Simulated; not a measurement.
# Cu(111) / 1 layer Ni(111) / Cu(111): resistance against film thickness

Aim: what a thin film of another metal adds to the resistance, first Cu(111) / 1 layer Ni(111) / Cu(111).

Method: plane-wave DFT, PBE, PAW files, collinear spin; ballistic transport by layer matching (Landauer), zero bias; PAW set soft_1.

Report form: the programs' logs are mostly left out.

### Step 1. The structure

The cell holds 9 atoms: 8 Cu and 1 Ni. Its edges and angles: a = 2.556 Å, b = 2.556 Å, c = 18.630 Å, α = 90.0°, β = 90.0°, γ = 120.0°. It derives from Cu and Ni. Regions: lead, 8 atoms (8 Cu); films, 1 atom (1 Ni). The structure is stacked along c, and the current runs across the ab planes.

### Step 2. With 1 layer

The film is laid into the lead at the lead's in-plane lattice, and the cell closes on the lead's own image. The mesh across the current, 32×32, is finer than the density's, because channels open and close sharply across the zone. Energies from -1 to 1 eV in steps of 0.036 eV cover the slope of the Fermi function at 300 K, so the program can form a conductance.

Contents of input.yaml:

```yaml
crystal:
  lattice:
    - [2.5561627297, 0.0, 0.0]
    - [-1.2780813649, 2.2137018601, 0.0]
    - [0.0, 0.0, 18.6302667938]
  atoms:
    - { symbol: Cu, position: [0.0, 0.0, 0.0560136404] }
    - { symbol: Cu, position: [0.3333333333, 0.6666666667, 0.1680409212] }
    - { symbol: Cu, position: [0.6666666667, 0.3333333333, 0.2800682019] }
    - { symbol: Cu, position: [0.0, 0.0, 0.3920954827] }
    - { symbol: Ni, position: [0.3333333333, 0.6666666667, 0.5], spin: 1.0 }
    - { symbol: Cu, position: [0.6666666667, 0.3333333333, 0.6079045173] }
    - { symbol: Cu, position: [0.0, 0.0, 0.7199317981] }
    - { symbol: Cu, position: [0.3333333333, 0.6666666667, 0.8319590788] }
    - { symbol: Cu, position: [0.6666666667, 0.3333333333, 0.9439863596] }
magnetization:
  spin_polarized: true
kpoints:
  mp_grid: { grid: [17, 17, 2] }
hamiltonian:
  xc: pbe
  pseudopotentials: { kind: paw, paw: { folder: soft_1 } }
scf:
  occupations: { method: fermi_dirac, width: 0.1 }
output:
  transmission: { leads: [[0, 1]], kmesh: [32, 32], e_range: [-1.0, 1.0], de: 0.036 }
  write_potential: true
  write_density: true
  volumetric_format: npy
  elf: true
```

On the command line:

```sh
> dft run input.yaml --threads 4 --pin off --max-ram 15360MiB --backend cpu --events-out ev --progress --plain --runs-dir out
```

Wall time 3.4 min (4 threads of Intel Xeon Platinum 8375C at 2.90GHz (Ice Lake), shared host); peak memory 1.3 GiB; 13 min of CPU time.

This step gave:

```
free energy                                                                : -58841.2254 eV
energy at zero smearing                                                    : -58841.1630 eV
Fermi energy                                                               : 16.48 eV
cell area                                                                  : 5.659 Å²
step of the lead's potential                                               : 6.6 meV
ballistic conductance of the lead                                          : 1.08e15 S/m²
estimated errors of the lead's conductance                                 : 0, 2.9, 0.1 % (band edges, k-mesh, distance from neutral)
lead conductance per cell                                                  : 0.7895 G₀
conductance of the junction                                                : 8.35e14 S/m²
junction conductance per cell                                              : 0.6101 G₀
estimated errors of the junction's conductance                             : 0, 0, 3.6, 1.7, 0.6 % (energy step, band edges, k-mesh, leads' steps, distance from neutral)
area resistance that the stack adds (contact term taken off, spin by spin) : 0.272 fΩ m²
```

Per spin. Table of transmission, zone mean, T up = T down by energy, zero at the Fermi level:

| energy (eV) | transmission, zone mean, T up = T down |
| --- | --- |
| -1.000 | 0.456 |
| -0.928 | 0.494 |
| -0.856 | 0.488 |
| -0.784 | 0.471 |
| -0.712 | 0.471 |
| -0.676 | 0.470 |
| -0.604 | 0.484 |
| -0.532 | 0.513 |
| -0.460 | 0.562 |
| -0.424 | 0.635 |
| -0.388 | 0.622 |
| -0.316 | 0.618 |
| -0.244 | 0.605 |
| -0.172 | 0.585 |
| -0.100 | 0.614 |
| -0.028 | 0.599 |
| 0.008 | 0.608 |
| 0.080 | 0.634 |
| 0.152 | 0.630 |
| 0.224 | 0.635 |
| 0.296 | 0.648 |
| 0.368 | 0.656 |
| 0.440 | 0.661 |
| 0.512 | 0.669 |
| 0.584 | 0.676 |
| 0.656 | 0.682 |
| 0.692 | 0.685 |
| 0.764 | 0.691 |
| 0.836 | 0.698 |
| 0.908 | 0.704 |
| 0.980 | 0.708 |

Per spin. Table of open channels, zone mean, lead up = lead down by energy, zero at the Fermi level:

```
energy (eV)  open channels, zone mean, lead up = lead down
     -1.000                                          0.647
     -0.964                                          0.671
     -0.892                                          0.671
     -0.856                                          0.677
     -0.784                                          0.688
     -0.748                                          0.712
     -0.676                                          0.724
     -0.640                                          0.724
     -0.568                                          0.735
     -0.532                                          0.735
     -0.460                                          0.741
     -0.424                                          0.741
     -0.352                                          0.765
     -0.316                                          0.782
     -0.244                                          0.794
     -0.208                                          0.794
     -0.136                                          0.782
     -0.100                                          0.782
     -0.028                                          0.788
      0.008                                          0.788
      0.080                                          0.800
      0.116                                          0.812
      0.188                                          0.835
      0.224                                          0.835
      0.296                                          0.823
      0.332                                          0.823
      0.404                                          0.823
      0.440                                          0.823
      0.512                                          0.817
      0.548                                          0.829
      0.620                                          0.829
      0.656                                          0.817
      0.728                                          0.858
      0.764                                          0.847
      0.836                                          0.847
      0.872                                          0.847
      0.944                                          0.847
      0.980                                          0.841
```

Transmission over k1 and k2. At 0.0080 eV from the Fermi level, spin up.

Values, 12 rows by 16 columns, each cell a mean:
```
0.76 0.97 0.90 0.64 0.46 0.50 0.75 0.98 0.86 0.44 0.02 0.00 0.00 0.00 0.01 0.14
0.67 0.92 0.99 0.93 0.88 0.87 0.93 0.99 0.99 0.89 0.43 0.03 0.00 0.00 0.00 0.00
0.50 0.50 0.99 0.98 0.96 0.95 0.95 0.95 0.97 0.96 0.57 0.46 0.07 0.00 0.00 0.00
0.52 0.32 0.99 0.97 0.91 0.84 0.79 0.80 0.87 0.94 0.98 0.55 0.51 0.22 0.00 0.00
0.69 0.67 1.00 0.97 0.90 0.73 0.35 0.22 0.40 0.75 0.92 0.97 0.79 0.78 0.50 0.14
0.83 0.96 0.99 0.97 0.92 0.76 0.21 0.00 0.00 0.19 0.73 0.91 0.97 0.99 0.98 0.74
0.44 0.76 0.95 0.96 0.97 0.89 0.68 0.19 0.00 0.00 0.51 0.84 0.95 0.98 0.96 0.95
0.27 0.06 0.45 0.63 0.74 0.98 0.91 0.77 0.55 0.47 0.67 0.84 0.94 0.99 0.63 0.73
0.19 0.00 0.00 0.20 0.47 0.57 0.98 0.95 0.90 0.87 0.88 0.91 0.95 0.99 0.52 0.60
0.21 0.00 0.00 0.00 0.07 0.51 0.73 0.99 0.98 0.97 0.97 0.97 0.98 0.99 0.82 0.72
0.30 0.00 0.00 0.00 0.00 0.03 0.50 0.96 0.98 0.93 0.67 0.58 0.66 0.92 0.98 0.94
0.51 0.26 0.19 0.15 0.14 0.17 0.27 0.55 0.87 0.79 0.64 0.52 0.52 0.64 0.80 0.80
```
Columns: k1 (b1) from -0.5 to 0.469; rows upwards: k2 (b2) from -0.5 to 0.469.

Open channels over k1 and k2. At 0.0080 eV from the Fermi level, spin up.

Ten even steps from '_' (0.00) to '@' (1.00), each cell a mean:
```
@@@@@@@@@@@@@@@@@@@@@@@@@@@@@@@@@@@@@@@@**________________****@@
@@@@@@@@@@@@@@@@@@@@@@@@@@@@@@@@@@@@@@@@**____________________@@
@@@@@@@@@@@@@@@@@@@@@@@@@@@@@@@@@@@@@@@@@@::____________________
@@@@@@@@@@@@@@@@@@@@@@@@@@@@@@@@@@@@@@@@@@@@++__________________
@@@@@@@@@@@@@@@@@@@@@@@@@@@@@@@@@@@@@@@@@@@@@@%%..______________
@@@@@@@@@@@@@@@@@@@@@@@@@@@@@@@@@@@@@@@@@@@@@@@@@@==____________
@@@@@@@@@@@@@@@@@@@@@@@@@@@@@@@@@@@@@@@@@@@@@@@@@@@@%%..________
@@@@@@@@@@@@@@@@@@@@@@@@@@@@@@@@@@@@@@@@@@@@@@@@@@@@@@@@====__==
@@@@@@@@@@@@@@@@@@@@@@@@@@::::::::@@@@@@@@@@@@@@@@@@@@@@@@@@##@@
@@@@@@@@@@@@@@@@@@@@@@@@@@__________**@@@@@@@@@@@@@@@@@@@@@@@@@@
@@@@@@@@@@@@@@@@@@@@@@@@@@____________--@@@@@@@@@@@@@@@@@@@@@@@@
@@@@@@@@@@@@@@@@@@@@@@@@@@@@--__________@@@@@@@@@@@@@@@@@@@@@@@@
@@@@@@@@@@@@@@@@@@@@@@@@@@@@@@**________@@@@@@@@@@@@@@@@@@@@@@@@
@@##__####@@@@@@@@@@@@@@@@@@@@@@@@@@@@@@@@@@@@@@@@@@@@@@@@@@@@@@
@@________==@@@@@@@@@@@@@@@@@@@@@@@@@@@@@@@@@@@@@@@@@@@@@@@@@@@@
@@__________..%%@@@@@@@@@@@@@@@@@@@@@@@@@@@@@@@@@@@@@@@@@@@@@@@@
@@______________==@@@@@@@@@@@@@@@@@@@@@@@@@@@@@@@@@@@@@@@@@@@@@@
@@________________..%%@@@@@@@@@@@@@@@@@@@@@@@@@@@@@@@@@@@@@@@@@@
@@____________________++@@@@@@@@@@@@@@@@@@@@@@@@@@@@@@@@@@@@@@@@
@@##____________________@@@@@@@@@@@@@@@@@@@@@@@@@@@@@@@@@@@@@@@@
@@@@----________________--@@@@@@@@@@@@@@@@@@@@@@@@@@@@@@@@@@@@@@
@@@@@@@@****************@@@@@@@@@@@@@@@@@@@@@@@@@@@@@@@@@@@@@@@@
```
Columns: k1 (b1) from -0.5 to 0.469; rows upwards: k2 (b2) from -0.5 to 0.469.

Transmission over k1 and k2. At 0.0080 eV from the Fermi level, spin down.

Ten even steps from '_' (0.00) to '@' (1.00), each cell a mean:
```
++@@@@@@@@%%##**++++****##%%@@@@@@**==..____________________..::
++@@@@@@@@@@##==::::::--==##@@@@@@@@%%==________________________
++%%@@@@@@@@@@@@@@@@@@@@@@@@@@@@@@@@@@%%++..____________________
==####%%@@@@@@@@@@@@@@@@@@@@@@@@@@@@@@####++::__________________
--****--@@@@@@@@@@@@@@@@@@@@@@@@@@@@@@@@++++++--________________
--++++__@@@@@@@@@@@@@@@@%%%%@@@@@@@@@@@@@@++--++==..____________
==****__@@@@@@@@@@%%%%%%######%%%%%%@@@@@@@@%%::++++--__________
++##**::@@@@@@@@@@%%%%##**++==++**##%%@@@@@@@@@@==++##**::______
++%%%%**@@@@@@@@@@%%##**==______..==**##%%@@@@@@@@%%##%%%%==....
++@@@@@@@@@@@@@@@@%%%%**--__________..++##%%@@@@@@@@@@@@@@@@##--
%%@@@@@@@@@@@@@@@@@@%%##==____________..++##%%@@@@@@@@@@@@@@@@##
++==%%@@@@@@@@@@@@@@@@%%##==____________--**%%%%@@@@@@@@@@@@@@@@
++::--##@@@@%%@@@@@@@@@@%%##++::________--**##%%@@@@@@@@@@%%%%@@
++______==####==##@@@@@@@@%%%%##++==--==++##%%%%@@@@@@@@@@--####
==________::++**--==@@@@@@@@@@%%%%##########%%%%@@@@@@@@@@__****
--____________--++++::%%@@@@@@@@@@%%%%%%%%%%%%@@@@@@@@@@@@__++++
--______________..==**--**@@@@@@@@@@@@@@@@@@@@@@@@@@@@@@@@::****
==__________________==****##@@@@@@@@@@@@@@@@@@@@@@@@@@@@@@**##**
++____________________::**%%@@@@@@@@@@@@@@@@@@@@@@@@@@@@@@@@@@%%
++______________________..**@@@@@@@@@@##++--::::--++##@@@@@@@@@@
++::______________________..++##@@@@@@%%##****++++**##%%@@@@@@@@
%%======----::::::::::----==++==@@**##****++========++++****##**
```
Columns: k1 (b1) from -0.5 to 0.469; rows upwards: k2 (b2) from -0.5 to 0.469.

Electrostatic potential energy in the ca plane at fractional y = 0.667, with atoms of Cu and Ni within 0.2 Å of it. With pseudopotentials it is smooth inside the atoms' cores, unlike the true potential.

Ten even steps from '0' (-39 eV) to '9' (19 eV), each cell a mean:
```
97569999999757997579999998568985689999997568
97569999999756997579999998558985689999997568
98789976799878998789976899779997799866898779
99999830279999999999766689999999999511699999
99999710069999999999689689999999998200499999
99999710069999999999689689999999998200499999
99999830279999999999766689999999999511699999
98789975799878998789866899789997799856898789
```
Columns run along c (18.6 Å; values clipped at the 3rd and 97th percentile), rows up along a (2.6 Å). Atoms in or near the plane, at fractional coordinates: Cu at (0.17, 0.33), Ni at (0.50, 0.33), Cu at (0.83, 0.33).

ELF of down spins in the ca plane at fractional y = 0.667, with atoms of Cu and Ni within 0.2 Å of it. It is the smooth field of the valence electrons, not physical close to the nuclei.

Values, 5 rows by 16 columns, each cell a mean:
```
0.18 0.18 0.22 0.22 0.16 0.19 0.16 0.23 0.23 0.16 0.19 0.16 0.21 0.21 0.19 0.17
0.19 0.19 0.18 0.20 0.17 0.20 0.17 0.20 0.20 0.18 0.20 0.17 0.20 0.17 0.20 0.18
0.23 0.23 0.27 0.20 0.23 0.23 0.24 0.33 0.42 0.24 0.23 0.23 0.21 0.28 0.22 0.22
0.24 0.25 0.34 0.21 0.25 0.23 0.25 0.38 0.49 0.26 0.23 0.24 0.21 0.36 0.23 0.24
0.20 0.20 0.17 0.19 0.18 0.21 0.18 0.21 0.22 0.19 0.20 0.18 0.20 0.16 0.20 0.18
```
Columns run along c (18.6 Å), rows up along a (2.6 Å). Atoms in or near the plane, at fractional coordinates: Cu at (0.17, 0.33), Ni at (0.50, 0.33), Cu at (0.83, 0.33).

ELF in the ca plane at fractional y = 0.667, with atoms of Cu and Ni within 0.2 Å of it. It is the smooth field of the valence electrons, not physical close to the nuclei.

Values, 5 rows by 16 columns, each cell a mean:
```
0.18 0.18 0.22 0.22 0.16 0.19 0.16 0.23 0.23 0.16 0.19 0.16 0.21 0.21 0.19 0.17
0.19 0.19 0.18 0.20 0.17 0.20 0.17 0.20 0.20 0.18 0.20 0.17 0.20 0.17 0.20 0.18
0.23 0.23 0.27 0.20 0.23 0.23 0.24 0.33 0.42 0.24 0.23 0.23 0.21 0.28 0.22 0.22
0.24 0.25 0.34 0.21 0.25 0.23 0.25 0.38 0.49 0.26 0.23 0.24 0.21 0.36 0.23 0.24
0.20 0.20 0.17 0.19 0.18 0.21 0.18 0.21 0.22 0.19 0.20 0.18 0.20 0.16 0.20 0.18
```
Columns run along c (18.6 Å), rows up along a (2.6 Å). Atoms in or near the plane, at fractional coordinates: Cu at (0.17, 0.33), Ni at (0.50, 0.33), Cu at (0.83, 0.33).

The lead's potential steps by 6.6 meV from period to period, small in itself. The program estimates the junction's conductance to 3.6 % from the k-mesh, 0.6 % from the leads' distance from neutral and 1.7 % from their steps.

By hand: 1/G − 1/G_lead = 1/0.8354 − 1/1.081 = 0.272 fΩ m² with G in 10¹⁵ S/m².

### Step 3. With 2 layers, k-mesh 17×17×1, film layers 2

The stack now holds 2 film layers; the k-mesh follows the cell, and the energies span -0.27 to 0.27 eV.

System of this step: Cu(111) / 2 layers Ni(111) / Cu(111). The cell holds 12 atoms: 10 Cu and 2 Ni. Its edges and angles: a = 2.556 Å, b = 2.556 Å, c = 24.738 Å, α = 90.0°, β = 90.0°, γ = 120.0°. It derives from Cu and Ni. Regions: lead, 10 atoms (10 Cu); films, 2 atoms (2 Ni). The structure is stacked along c, and the current runs across the ab planes.

Contents of input.yaml:

```yaml
crystal:
  lattice:
    - [2.5561627297, 0.0, 0.0]
    - [-1.2780813649, 2.2137018601, 0.0]
    - [0.0, 0.0, 24.7379448128]
  atoms:
    - { symbol: Cu, position: [0.0, 0.0, 0.0421841455] }
    - { symbol: Cu, position: [0.3333333333, 0.6666666667, 0.1265524366] }
    - { symbol: Cu, position: [0.6666666667, 0.3333333333, 0.2109207277] }
    - { symbol: Cu, position: [0.0, 0.0, 0.2952890188] }
    - { symbol: Ni, position: [0.3333333333, 0.6666666667, 0.3765524366], spin: 1.0 }
    - { symbol: Ni, position: [0.6666666667, 0.3333333333, 0.4547109812], spin: 1.0 }
    - { symbol: Cu, position: [0.0, 0.0, 0.535974399] }
    - { symbol: Cu, position: [0.3333333333, 0.6666666667, 0.6203426901] }
    - { symbol: Cu, position: [0.6666666667, 0.3333333333, 0.7047109812] }
    - { symbol: Cu, position: [0.0, 0.0, 0.7890792723] }
    - { symbol: Cu, position: [0.3333333333, 0.6666666667, 0.8734475634] }
    - { symbol: Cu, position: [0.6666666667, 0.3333333333, 0.9578158545] }
magnetization:
  spin_polarized: true
kpoints:
  mp_grid: { grid: [17, 17, 1] }
hamiltonian:
  xc: pbe
  pseudopotentials: { kind: paw, paw: { folder: soft_1 } }
scf:
  occupations: { method: fermi_dirac, width: 0.1 }
output:
  transmission:
    leads: [[0, 1]]
    kmesh: [32, 32]
    e_range: [-0.27, 0.27]
    de: 0.036
  write_potential: true
  write_density: true
  volumetric_format: npy
```

The job ended after 2.2 min (4 threads; peak memory 1.4 GiB).

Numbers from this step:

- free energy: -77931.2895 eV
- energy at zero smearing: -77931.1778 eV
- Fermi energy: 16.58 eV
- magnetization: 0.8486 μB
- absolute magnetization: 1.022 μB
- step of the lead's potential: 3.6 meV
- lead conductance per cell: 0.7897 G₀
- conductance of the junction: 7.79e14 S/m²
- junction conductance per cell: 0.5692 G₀
- estimated errors of the junction's conductance: 0.1, 0, 1.8, 1.5, 0.5 % (energy step, band edges, k-mesh, leads' steps, distance from neutral)
- area resistance that the stack adds (contact term taken off, spin by spin): 0.3197 fΩ m²

Per spin. The transmission, zone mean by energy, zero at the Fermi level:

| energy (eV) | T up | T down |
| --- | --- | --- |
| -0.270 | 0.596 | 0.609 |
| -0.234 | 0.598 | 0.622 |
| -0.198 | 0.592 | 0.599 |
| -0.162 | 0.603 | 0.584 |
| -0.126 | 0.623 | 0.546 |
| -0.090 | 0.629 | 0.511 |
| -0.054 | 0.631 | 0.479 |
| -0.018 | 0.631 | 0.498 |
| 0.018 | 0.631 | 0.526 |
| 0.054 | 0.633 | 0.505 |
| 0.090 | 0.639 | 0.508 |
| 0.126 | 0.648 | 0.512 |
| 0.162 | 0.653 | 0.529 |
| 0.198 | 0.657 | 0.535 |
| 0.234 | 0.658 | 0.545 |
| 0.270 | 0.659 | 0.557 |

The conductance of the junction is 7.8e14 S/m², 6.7 % under the 8.4e14 S/m² of the last finished run.

### Step 4. With 3 layers, k-mesh 17×17×1, film layers 3

The stack now holds 3 film layers; the k-mesh follows the cell, and the energies span -0.27 to 0.27 eV.

System of this step: Cu(111) / 3 layers Ni(111) / Cu(111). The cell holds 12 atoms: 9 Cu and 3 Ni. Its edges and angles: a = 2.556 Å, b = 2.556 Å, c = 24.584 Å, α = 90.0°, β = 90.0°, γ = 120.0°. It derives from Cu and Ni. Regions: lead, 9 atoms (9 Cu); films, 3 atoms (3 Ni). The structure is stacked along c, and the current runs across the ab planes.

input.yaml, the sections that differ from step 3:

```yaml
crystal:
  lattice:
    - [2.5561627297, 0.0, 0.0]
    - [-1.2780813649, 2.2137018601, 0.0]
    - [0.0, 0.0, 24.5843284446]
  atoms:
    - { symbol: Cu, position: [0.0, 0.0, 0.0424477352] }
    - { symbol: Cu, position: [0.3333333333, 0.6666666667, 0.1273432057] }
    - { symbol: Cu, position: [0.6666666667, 0.3333333333, 0.2122386761] }
    - { symbol: Cu, position: [0.0, 0.0, 0.2971341466] }
    - { symbol: Ni, position: [0.3333333333, 0.6666666667, 0.3789053428], spin: 1.0 }
    - { symbol: Ni, position: [0.6666666667, 0.3333333333, 0.4575522648], spin: 1.0 }
    - { symbol: Ni, position: [0.0, 0.0, 0.5361991867], spin: 1.0 }
    - { symbol: Cu, position: [0.3333333333, 0.6666666667, 0.617970383] }
    - { symbol: Cu, position: [0.6666666667, 0.3333333333, 0.7028658534] }
    - { symbol: Cu, position: [0.0, 0.0, 0.7877613239] }
    - { symbol: Cu, position: [0.3333333333, 0.6666666667, 0.8726567943] }
    - { symbol: Cu, position: [0.6666666667, 0.3333333333, 0.9575522648] }
# magnetization, kpoints, hamiltonian, scf, output: as in step 3
```

The job ended after 2.4 min (4 threads; peak memory 1.4 GiB; 8.6 min of CPU time).

Numbers from this step:

```
free energy                                                                : -77145.8238 eV
energy at zero smearing                                                    : -77145.6951 eV
Fermi energy                                                               : 16.69 eV
magnetization                                                              : 1.536 μB
absolute magnetization                                                     : 1.813 μB
step of the lead's potential                                               : 5.5 meV
lead conductance per cell                                                  : 0.7896 G₀
conductance of the junction                                                : 7.92e14 S/m²
junction conductance per cell                                              : 0.5785 G₀
estimated errors of the junction's conductance                             : 0.2, 0, 1.9, 1.6, 0.8 % (energy step, band edges, k-mesh, leads' steps, distance from neutral)
area resistance that the stack adds (contact term taken off, spin by spin) : 0.3135 fΩ m²
```

Per spin. Table of transmission, zone mean by energy, zero at the Fermi level:

```
energy (eV)   T up  T down
     -0.270  0.588   0.615
     -0.234  0.586   0.608
     -0.198  0.587   0.581
     -0.162  0.607   0.603
     -0.126  0.615   0.602
     -0.090  0.620   0.575
     -0.054  0.623   0.562
     -0.018  0.625   0.544
      0.018  0.627   0.506
      0.054  0.633   0.503
      0.090  0.647   0.502
      0.126  0.657   0.556
      0.162  0.659   0.572
      0.198  0.660   0.553
      0.234  0.660   0.538
      0.270  0.662   0.547
```

The conductance of the junction is 7.9e14 S/m², 1.6 % over the 7.8e14 S/m² of the last finished run, within the error estimates, leads' steps apart, of 1.8 and 1.9 %.

[end of part 1 of 3]

[Logs are printed without paths, hosts, clocks, repeated set-up lines and the standing remarks that a program may print on its own settings, such as how far it seeks lower states.]

[Hosts, paths, dates, database ids (printed as entryN), source tags and the programs' standing remarks are cut or masked in the printed files.]
